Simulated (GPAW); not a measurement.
# 1T-TiSSe monolayer: dipole along the normal against field, fitted and tested on a withheld row

System: 1T-TiSSe monolayer, 1 Se, 1 Ti and 1 S in the cell. Cell as run: a = 3.471, b = 3.471, c = 18.974 Å, angles 90.0, 90.0, 120.0°, 3 atoms. From the study “Screening of a field by 1T-TiSSe monolayer”.

Method: GPAW, PAW setups; layer in a repeated cell with vacuum, relaxation of atoms and in-plane cell; induced dipole against applied field (GPAW 26.7.0). Settings shared by all rows: cutoff 400 eV. A level lies at the Fermi level, so the layer came out without a gap at this level of theory, however far the next level lies. The runs had no spin polarisation, so a magnetic state, which thin layers of d-metal atoms can have, wasn't tested. The layer's cell and atoms come from the relaxation; spin-orbit coupling and temperature are left out.

The table, with one value held back:

```csv
field (V/Å),dipole along the normal (e·Å)
-0.2,-0.0625
-0.1,-0.0334
-0.05,-0.0188
0,-0.0042
0.05,?
0.1,0.0248
0.2,0.0539
0.3,0.0831
```

**Question.** Choose a law, fit it, and give the withheld dipole along the normal (field = 0.05 V/Å).

**Law.** In a weak field the induced dipole is proportional to the field, so the points should lie on a straight line whose intercept is the permanent dipole. In symbols, p = c0 + c1 F, with dipole along the normal in e·Å.

**Fit.** Least squares on 7 rows: the means are 0.0357143 for F and 0.00612857 for the value; the sums about the means are Sxx = 0.183571 and Sxy = 0.0534379. So c1 = Sxy/Sxx = 0.291101 and c0 = 0.00612857 − c1 × 0.0357143 = -0.0042679.

```csv
field (V/Å),computed,fit,computed − fit
-0.2,-0.0625,-0.06249,-0.00001
-0.1,-0.0334,-0.03338,-0.00002
-0.05,-0.0188,-0.01882,0.00002
0,-0.0042,-0.00427,0.00007
0.1,0.0248,0.02484,-0.00004
0.2,0.0539,0.05395,-0.00005
0.3,0.0831,0.08306,0.00004
```

The slope, 0.291 e Å²/V, is the response of the cell; times 14.40 eV Å it is a polarisability volume α of 4.19 Å³. Over the cell's area of 10.43 Å², 4πα/A = 5.05 Å, which in a slab model is d (1 − 1/ε).

**Prediction.** At field = 0.05 V/Å the law predicts 0.01029 e·Å. The computed value is 0.0103 e·Å, within one unit of its last digit of the prediction. The row lies between fitted rows, so this is an interpolation. The miss is of the size of the rounding of the printed values.

Wall times in the study that this comes from, which may hold more runs than are used here (GPAW, whole script, PBE, TiSeS, 3 atoms, k-mesh 9×9, cutoff 400 eV): 8 runs, 20 to 61 s each, on 1 thread of Arm Neoverse V2, shared host.

[Logs are printed without paths, hosts, clocks, repeated set-up lines and the standing remarks that a program may print on its own settings, such as how far it seeks lower states.]

[Hosts, paths, dates, database ids (printed as entryN), source tags and the programs' standing remarks are cut or masked in the printed files.]
